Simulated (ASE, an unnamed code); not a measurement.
# Structural relaxation of C(100)/Li2S(111) interface (159 atoms), part 2 of 2

Aim: bring C(100)/Li2S(111) interface (159 atoms) to a nearby minimum of the energy and see what moves.

unnamed code; Kohn-Sham DFT, RPBE, PAW (set soft_2), plane waves.

The cell: 96 C, 21 S and 42 Li. The host structure and its lattice constant were typed by rule, without a check against the phase diagram.

So far. Step 3 (Relaxation): The relaxation changed the energy by -248 meV/atom, and atoms moved by 0.48 Å r.m.s., 0.98 Å at most.

### Step 4. Structure statistics after relaxation

Density 2.13 g/cm³, 10.39 Å³ an atom.

Pair distribution functions g(r), in bins of 0.2 Å:

| r (Å) | total | C-C | C-Li | C-S | Li-Li | Li-S | S-S |
| --- | --- | --- | --- | --- | --- | --- | --- |
| 1.30 | 0.30 | 0.83 | 0.00 | 0.00 | 0.00 | 0.00 | 0.00 |
| 1.50 | 3.05 | 8.34 | 0.00 | 0.00 | 0.00 | 0.00 | 0.00 |
| 1.70 | 0.59 | 1.56 | 0.00 | 0.10 | 0.00 | 0.00 | 0.00 |
| 1.90 | 0.00 | 0.00 | 0.00 | 0.00 | 0.00 | 0.00 | 0.00 |
| 2.10 | 0.04 | 0.00 | 0.11 | 0.00 | 0.00 | 0.00 | 0.00 |
| 2.30 | 1.46 | 3.21 | 0.15 | 0.00 | 0.00 | 3.50 | 0.00 |
| 2.50 | 3.10 | 5.49 | 0.21 | 0.00 | 0.11 | 14.71 | 0.00 |
| 2.70 | 1.35 | 2.69 | 0.20 | 0.04 | 3.98 | 0.31 | 0.00 |
| 2.90 | 1.78 | 3.79 | 0.10 | 0.04 | 5.11 | 0.08 | 0.00 |
| 3.10 | 0.65 | 1.32 | 0.33 | 0.27 | 0.31 | 0.00 | 0.00 |
| 3.30 | 0.23 | 0.23 | 0.30 | 0.21 | 0.21 | 0.07 | 0.00 |
| 3.50 | 0.92 | 2.03 | 0.37 | 0.34 | 0.06 | 0.06 | 0.00 |
| 3.70 | 0.98 | 1.94 | 0.36 | 0.60 | 0.71 | 0.05 | 0.63 |
| 3.90 | 1.50 | 2.58 | 0.35 | 0.45 | 3.58 | 0.05 | 6.95 |
| 4.10 | 1.03 | 0.84 | 0.39 | 0.48 | 4.83 | 0.09 | 10.39 |
| 4.30 | 1.17 | 2.50 | 0.45 | 0.39 | 0.25 | 0.32 | 0.49 |
| 4.50 | 1.29 | 2.52 | 0.51 | 0.42 | 0.18 | 1.82 | 0.15 |
| 4.70 | 1.66 | 2.02 | 0.56 | 0.72 | 0.73 | 8.12 | 0.41 |
| 4.90 | 0.96 | 1.20 | 0.49 | 0.47 | 2.41 | 1.77 | 0.12 |
| 5.10 | 0.97 | 1.82 | 0.54 | 0.48 | 0.58 | 0.26 | 0.00 |
| 5.30 | 0.83 | 1.46 | 0.56 | 0.59 | 0.19 | 0.13 | 0.00 |
| 5.50 | 0.85 | 1.38 | 0.67 | 0.48 | 0.59 | 0.05 | 0.69 |
| 5.70 | 1.22 | 2.09 | 0.70 | 0.58 | 1.18 | 0.14 | 2.85 |
| 5.90 | 0.67 | 0.67 | 0.75 | 0.74 | 0.30 | 0.57 | 0.09 |
| 6.10 | 1.04 | 1.15 | 0.74 | 0.77 | 1.07 | 2.67 | 0.08 |
| 6.30 | 1.33 | 1.45 | 0.78 | 0.76 | 2.90 | 3.40 | 0.07 |
| 6.50 | 0.95 | 1.19 | 0.76 | 0.72 | 1.93 | 0.34 | 0.21 |
| 6.70 | 1.16 | 1.92 | 0.85 | 0.72 | 0.76 | 0.12 | 0.60 |

### Step 5. Single point at the relaxed geometry

One more single point at the end of the walk gives the fuller output and checks the residual forces.

input.yaml

```yaml
crystal:
  lattice:
    - [14.6324, 0.0, 0.0]
    - [-1.7049, 6.85476, 0.0]
    - [0.0, 0.0, 16.4769]
  atoms:
    - { symbol: C, position: [0.01268, 0.01147, 0.99373] }
    - { symbol: C, position: [0.95877, 0.34777, 0.05591] }
    - { symbol: C, position: [0.01798, 0.24902, 0.11007] }
    - { symbol: C, position: [0.96201, 0.09691, 0.15935] }
    - { symbol: C, position: [0.90206, 0.19044, 0.22463] }
    - { symbol: C, position: [0.10827, 0.11358, 0.2558] }
    - { symbol: C, position: [0.29706, 0.08452, 0.01105] }
    - { symbol: C, position: [0.20187, 0.47496, 0.04989] }
    - { symbol: C, position: [0.26969, 0.37507, 0.09513] }
    - { symbol: C, position: [0.20734, 0.21807, 0.14916] }
    - { symbol: C, position: [0.14946, 0.3034, 0.21505] }
    - { symbol: C, position: [0.30291, 0.32336, 0.25905] }
    - { symbol: C, position: [0.11524, 0.35667, 0.00849] }
    - { symbol: C, position: [0.08718, 0.64849, 0.05592] }
    - { symbol: C, position: [0.14584, 0.56225, 0.11968] }
    - { symbol: C, position: [0.0837, 0.40227, 0.16868] }
    - { symbol: C, position: [0.02041, 0.50291, 0.22716] }
    - { symbol: C, position: [0.2334, 0.42759, 0.25904] }
    - { symbol: C, position: [0.0442, 0.46596, 0.01029] }
    - { symbol: C, position: [0.9599, 0.84313, 0.04079] }
    - { symbol: C, position: [0.02058, 0.74558, 0.1027] }
    - { symbol: C, position: [0.95858, 0.60086, 0.16519] }
    - { symbol: C, position: [0.89289, 0.69653, 0.21349] }
    - { symbol: C, position: [0.07933, 0.66605, 0.27352] }
    - { symbol: C, position: [0.67632, 0.02094, 0.01158] }
    - { symbol: C, position: [0.57866, 0.41364, 0.05199] }
    - { symbol: C, position: [0.64663, 0.31298, 0.09597] }
    - { symbol: C, position: [0.58358, 0.15665, 0.15006] }
    - { symbol: C, position: [0.52609, 0.2438, 0.21935] }
    - { symbol: C, position: [0.68249, 0.25995, 0.26034] }
    - { symbol: C, position: [0.49207, 0.29263, 0.01156] }
    - { symbol: C, position: [0.46336, 0.58837, 0.05188] }
    [... 121 atom lines left out ...]
    - { symbol: S, position: [0.97162, 0.93273, 0.6375] }
    - { symbol: Li, position: [0.97638, 0.60372, 0.59022] }
    - { symbol: Li, position: [0.97695, 0.27355, 0.67531] }
    - { symbol: S, position: [0.98369, 0.2737, 0.81575] }
    - { symbol: Li, position: [0.99215, 0.94747, 0.77851] }
    - { symbol: Li, position: [0.00297, 0.57647, 0.88613] }
kpoints:
  mp_grid: { grid: [1, 2, 1] }
hamiltonian:
  xc: rpbe
scf:
  occupations: { method: gaussian, width: 0.05 }
output:
  forces: true
  stress: true
  populations: true
  dos:
    method: { smearing: { sigma: 0.1 } }
    de: 0.1
    projected:
      site_lists:
        C: [C]
        Li: [Li]
        S: [S]
        Li2S: [96, 97, 98, 99, 100, 101, 102, 103, 104, 105, 106, 107, 108, 109, 110, 111, 112, 113, 114, 115, 116, 117, 118, 119, 120, 121, 122, 123, 124, 125, 126, 127, 128, 129, 130, 131, 132, 133, 134, 135, 136, 137, 138, 139, 140, 141, 142, 143, 144, 145, 146, 147, 148, 149, 150, 151, 152, 153, 154, 155, 156, 157, 158]
  eigenvalues: true
  write_density: true
  write_potential: true
  volumetric_format: npy
```

On the command line:

```
$ dft run input.yaml --threads 4 --pin off --max-ram 8192MiB --backend cpu --events-out ev --progress --plain --runs-dir out
```

Numbers of over 12 decimals in the logs are rounded to 6 here.

The program printed:

```text
[...]
Crystal: 159 atoms, lattice volume = 1652.659 Å³
Basis set: ecut = 420 eV, 32283 PW (Γ), exchange–correlation on 200×96×240 points (8 copies of the dense FFT grid, shifted against one another)
Bands: 477, of which v1, the nominal top of the filled ones, is band 318 counted from 1 (317 counted from 0)
Symmetry: 1 space group operations
[...]
k-points: 2
[...]
SCF iter   1: F=—  HF=-51860.740454 eV  |F-HF|=—  |Δ(HF+E_count)|=         —  Δρ=1.17e-2  dr2=5.93e0  ethr=1.77e-3  ⟨swp⟩=6.0  Hψ=4252  notcnv=0  defer=270
[...]
SCF iter  16: F=-51859.793663 eV  HF=-51859.793663 eV  |F-HF|=6.86e-8  |Δ(HF+E_count)|=   2.13e-8  Δρ=1.79e-6  dr2=9.41e-8  ethr=1.57e-11  ⟨swp⟩=22.0  Hψ=9127  notcnv=0
SCF 1 converged in 16 iterations: F = -51859.793663 eV  dr2 = 9.41e-8
[...]
SCF converged after 16 iterations
Free energy (F): -51859.793663 eV
[...]
Internal energy: -51859.764822 eV  (E = F + TS)
E sigma→0 (E₀):  -51859.779242 eV
Entropy (-TS):   -0.028841 eV (-0.181 meV/atom)
Fermi energy:    6.109378 eV
[...]
--- Forces (eV/Å), atoms counted from 1 ---
  atom   1  C      0.00671844    -0.00578529    -0.00425789
  atom   2  C      0.00182736     0.00393287     0.00654909
  atom   3  C      0.00456677    -0.00228480     0.00175574
  atom   4  C      0.00580870     0.00688769    -0.00729949
  atom   5  C     -0.00688436    -0.01087651     0.00005481
  atom   6  C      0.00528542    -0.00346201     0.00581222
  atom   7  C     -0.00469985     0.00068947    -0.00044590
  atom   8  C      0.00928588    -0.01406234     0.00315307
  atom   9  C     -0.00257928    -0.00150194    -0.00847715
  atom  10  C      0.00147394     0.00041930    -0.00288910
  atom  11  C      0.00617157    -0.00692998     0.00170372
  atom  12  C     -0.02380261     0.01038870     0.00962402
  atom  13  C     -0.00662351     0.00734658     0.01572977
  atom  14  C     -0.00343761    -0.00401013    -0.00336194
[...]
atom 158  Li    -0.00367738    -0.00241033     0.00383390
  atom 159  Li     0.00132611    -0.00305130     0.00241903
  max |Σ_I F_I| component: 7.26e-4 eV/Å
--- Stress (GPa, compression-positive) ---
        3.765866       2.929542      -0.514896
        2.929544       9.816744       0.038854
       -0.514896       0.038853       5.084542
  P = ⅓ Tr σ = 6.2224 GPa (62.224 kbar)
--- Band table (eV) ---
[...]
--- Löwdin populations: 159 sites ---
  site symbol       q [e]
     0      C      4.3556
     1      C      3.9696
     2      C      3.9374
[...]
158     Li      2.3235
  spilling = 0.008121 (of n_electrons = 636.000000)
```

The job ended after 1.7 min (4 threads of Intel Xeon 6975P-C (Granite Rapids), shared host; peak memory 5.1 GiB).

Numbers from this run:

| Quantity | Value |
| --- | --- |
| free energy | -51859.7937 eV |
| free energy per atom | -326.1622 eV/atom |
| SCF cycles | 16 |
| pressure | 6.222 GPa |
| r.m.s. force component | 0.0057 eV/Å |
| longest force | 0.03026 eV/Å |
| Fermi energy | 6.109 eV |
| levels partly filled by over 2 per cent | 3 |
| spilling of the projection | 0.008121 |

Löwdin charges by element (they lack the spilled electrons, 0.032 e an atom on average):

| element | coordination | atoms | mean charge (e) | spread | least | most |
| --- | --- | --- | --- | --- | --- | --- |
| C | all | 96 | 0.0052 | 0.0655 | -0.356 | 0.0626 |
| Li | all | 42 | 0.655 | 0.0119 | 0.639 | 0.676 |
| S | all | 21 | -1.09 | 0.187 | -1.17 | -0.263 |

By region:

| region | atoms | mean length of the force (eV/Å) |
| --- | --- | --- |
| C | 96 | 0.009 |
| Li2S | 63 | 0.005 |

Density of states as counts of states in windows of 1 eV (from the Fermi level), total and the larger projections:

| from (eV) | to (eV) | total | C p | Li2S | S p | C s |
| --- | --- | --- | --- | --- | --- | --- |
| -10 | -9 | 21.8 | 17.2 | 0.2 | 0.0 | 4.3 |
| -9 | -8 | 21.2 | 18.1 | 0.2 | 0.1 | 2.9 |
| -8 | -7 | 32.3 | 28.1 | 0.3 | 0.2 | 3.6 |
| -7 | -6 | 33.7 | 30.6 | 0.5 | 0.3 | 2.4 |
| -6 | -5 | 30.7 | 28.3 | 0.6 | 0.5 | 1.6 |
| -5 | -4 | 35.4 | 32.9 | 0.8 | 0.6 | 1.5 |
| -4 | -3 | 27.3 | 16.7 | 9.9 | 8.0 | 0.6 |
| -3 | -2 | 64.6 | 18.0 | 44.5 | 38.6 | 1.1 |
| -2 | -1 | 64.5 | 11.2 | 50.5 | 48.8 | 1.2 |
| -1 | 0 | 25.6 | 9.5 | 14.5 | 14.2 | 1.1 |
| 0 | 1 | 18.3 | 14.5 | 1.3 | 1.1 | 1.9 |
| 1 | 2 | 15.9 | 13.0 | 1.0 | 0.7 | 1.3 |
| 2 | 3 | 2.0 | 0.2 | 1.0 | 0.3 | 0.1 |
| 3 | 4 | 5.9 | 0.8 | 1.1 | 0.2 | 0.4 |
| 4 | 5 | 27.5 | 7.3 | 6.8 | 1.2 | 2.7 |

Between -26 and -10 eV lie 195 more states.

The stored curve holds about 552 of the 636 electrons; the rest, give or take the few that broadening carries across the Fermi level, lie in deeper levels below its range.

The levels nearest the highest filled one (over half full), pooled over k-points and spins:

| level less the highest filled one (eV) | occupation |
| --- | --- |
| -0.453 | 2 |
| -0.395 | 2 |
| -0.343 | 2 |
| -0.247 | 2 |
| -0.178 | 2 |
| 0 | 1.26 |
| 0.0261 | 0.681 |
| 0.0773 | 0.063 |
| 0.228 | 0 |
| 0.256 | 0 |
| 0.264 | 0 |
| 0.365 | 0 |

Planar average of the electrostatic potential energy along the normal, with the Fermi level as zero, after a running mean with a triangular window 4 Å wide at its base:

| height (Å) | potential energy (eV) |
| --- | --- |
| 0.0 | -7.40 |
| 0.4 | -9.60 |
| 1.0 | -11.50 |
| 1.4 | -12.10 |
| 1.9 | -12.27 |
| 2.3 | -12.26 |
| 2.7 | -12.25 |
| 3.3 | -11.82 |
| 3.7 | -10.83 |
| 4.3 | -8.25 |
| 4.7 | -5.66 |
| 5.1 | -3.22 |
| 5.6 | -1.14 |
| 6.0 | -0.69 |
| 6.6 | -1.24 |
| 7.0 | -1.84 |
| 7.4 | -2.04 |
| 8.0 | -1.63 |
| 8.4 | -1.11 |
| 8.9 | -0.84 |
| 9.3 | -1.17 |
| 9.7 | -1.75 |
| 10.3 | -2.30 |
| 10.7 | -2.27 |
| 11.3 | -1.64 |
| 11.7 | -1.08 |
| 12.1 | -0.81 |
| 12.6 | -1.11 |
| 13.0 | -1.59 |
| 13.6 | -1.97 |
| 14.0 | -1.84 |
| 14.4 | -1.45 |
| 15.0 | -1.32 |
| 15.4 | -2.01 |
| 15.9 | -4.22 |
| 16.3 | -6.58 |

Electrostatic potential energy in the ca plane at fractional y = 0.285, with atoms of C and Li and S within 0.2 Å of it. With pseudopotentials it is smooth inside the atoms' cores, unlike the true potential.

Values in eV, 13 rows by 16 columns, each cell a mean:
```
 -9 -11   4  -1 -22   4 -14   7  10   9  -7  -2  -8 -15   9   9
-19   3  -9  -7   5  10   9   7   7   7   0   7  -2   5  10   2
-21   4 -12  -7   8  10   9   3   3   3 -15   6  -9   4  10   0
-10  -5   5  -5 -11   8   7   8   9   9   7   8   9   6   9   8
  4 -26  -2  -2 -17   8   8   8   9   8   8   9   9   7   8   9
  3   1   2 -14  -5   9   9   0   3  -3 -14   7  -4   7   9   8
-26   4  -4 -17   5  10   9   5   6   4  -1   9   4   7   8  -4
 -4   0 -10  -1   9  10 -13 -16   4 -12   7  10   9  -6  -6   5
-18 -14   5   0  -8   9  -1  -2   7   1   8  10   9   5   6   8
  5  -7  -4  -2 -11   7   6   8  10  10   7   7   7  -1   9  10
  6   4 -12 -16   3   9   7   6   9   7   8   9   9   7   8   9
-12   4   2 -14   5  10   5  -2   8   5   8  10  10   8   6   2
  3 -18  -9   5   6   9   2   8  10   9   2   4  -3  -9   9   8
```
Columns run along c (16.5 Å; values clipped at the 3rd and 97th percentile), rows up along a (14.6 Å). Atoms in or near the plane, at fractional coordinates: C at (0.22, 0.15), C at (0.10, 0.65), C at (0.26, 0.68), C at (0.01, 0.49), C at (0.17, 0.83), C at (0.05, 0.34), Li at (0.79, 0.83), S at (0.43, 0.40), Li at (0.58, 0.40), Li at (0.87, 0.41), Li at (0.40, 0.97), Li at (0.68, 0.98), S at (0.82, 0.98).

Valence density in the ca plane at fractional y = 0.285, with atoms of C and Li and S within 0.2 Å of it. It is the smooth field of the valence electrons, not physical close to the nuclei.

Ten steps, logarithmic in the rise over the least value, from '0' (0.0 e/Å³) to '9' (6.3 e/Å³), each cell a mean:
```
35666543345666436983000000005995346556531012
56664323456765422541000000012331234555321124
67643345555432100011110001234322113332110135
77533467764210000011122113455543258830000246
77533466664210000001133113466653248721000246
67653334555431000011110012344432112222110135
46664322456664210122211000122211112344321013
24666543346775311123322100011100012344321001
13567754346765311123322111222211011233210000
23456554456654210112221123455432111111100001
45443334567642100001354124566542146310000013
66532234676531000111232123555542123211000135
77533456665310001344331112333321000111101246
65444566653100013566553236521100000015751135
56655554433211124555653259830000000016861123
56765432235543113455542113311100001112210013
45665432346764211233221001122210012343321002
13456654446654210111100001122211123455421000
01345666544432100112110000111110123455421000
22223456666532101234432100011000011233211012
55432235677531012355543211111100000111111134
66543344555421001345543211122110001111111235
44456665432211101233321100111111123444311123
23467764323344322541110000012662245656431011
```
Columns run along c (16.5 Å), rows up along a (14.6 Å). Atoms in or near the plane, at fractional coordinates: C at (0.22, 0.15), C at (0.10, 0.65), C at (0.26, 0.68), C at (0.01, 0.49), C at (0.17, 0.83), C at (0.05, 0.34), Li at (0.79, 0.83), S at (0.43, 0.40), Li at (0.58, 0.40), Li at (0.87, 0.41), Li at (0.40, 0.97), Li at (0.68, 0.98), S at (0.82, 0.98).

Mean Löwdin charges: C +0.01, Li +0.66, S -1.09 e (they miss 0.81 % of the electrons, so they add up to more than the cell's charge). Within 0.4 eV of the Fermi level the largest share is C p (70 % of the projected weight).

Local excerpt of 13 atoms (numbers count through the whole input) about S139, one of the 21 S atoms; x, y, z are measured from there.

| atom | x | y | z | distance (Å) | Löwdin charge (e) |
| --- | --- | --- | --- | --- | --- |
| S139 | 0.00 | 0.00 | 0.00 | 0.00 | -1.09 |
| Li158 | -2.09 | 0.76 | -0.83 | 2.37 | 0.66 |
| Li159 | -1.30 | -1.78 | 0.95 | 2.40 | 0.68 |
| Li150 | 2.22 | -0.68 | 0.73 | 2.44 | 0.67 |
| Li149 | 1.63 | 1.65 | -0.77 | 2.44 | 0.65 |
| Li138 | -0.01 | 0.00 | -2.44 | 2.44 | 0.65 |
| Li140 | 0.63 | -2.29 | -0.86 | 2.52 | 0.65 |
| Li141 | -0.70 | 2.24 | 0.92 | 2.52 | 0.68 |
| C49 | 0.85 | -0.44 | 3.05 | 3.19 | 0.04 |
| C1 | -1.90 | 1.20 | 2.72 | 3.53 | -0.36 |
| C43 | 2.04 | -1.16 | 2.97 | 3.79 | -0.12 |
| S112 | -3.63 | -0.95 | 1.08 | 3.90 | -0.26 |
| S145 | 1.60 | 1.63 | -3.22 | 3.95 | -1.16 |

### Step 6. Outcome

```yaml
energy_change_in_the_relaxation: -247.9 meV/atom
r_m_s_displacement: 0.482 Å
largest_displacement: 0.984 Å
free_energy_per_atom: -326.1622 eV/atom
density: 2.128 g/cm³
pressure: 6.222 GPa
r_m_s_force_component: 0.0057 eV/Å
wall_time_of_the_3_dft_runs: 18 min
```

Relaxation lowers the energy by 248 meV/atom and moves atoms by 0.48 Å r.m.s.; the r.m.s. force component goes from 1.0 to 0.0057 eV/Å, the pressure goes from -0.47 to 6.2 GPa. First to last step the energy falls by 39.412 eV; the largest move, 0.98 Å, is that of S112. 3 levels are partly filled, by over 2 % (on the run's k-points): no clear gap opens at this level. Levels of broken or missing bonds inside a gap of the host would look the same.

What to keep in mind: The stress is far from hydrostatic: its diagonal is 3.8, 9.8, 5.1 GPa, compression counted positive. The pressure of 6.2 GPa means that a free cell would grow at this level.

[Logs are printed without paths, hosts, clocks, repeated set-up lines and the standing remarks that a program may print on its own settings, such as how far it seeks lower states.]

[Hosts, paths, dates, database ids (printed as entryN), source tags and the programs' standing remarks are cut or masked in the printed files.]
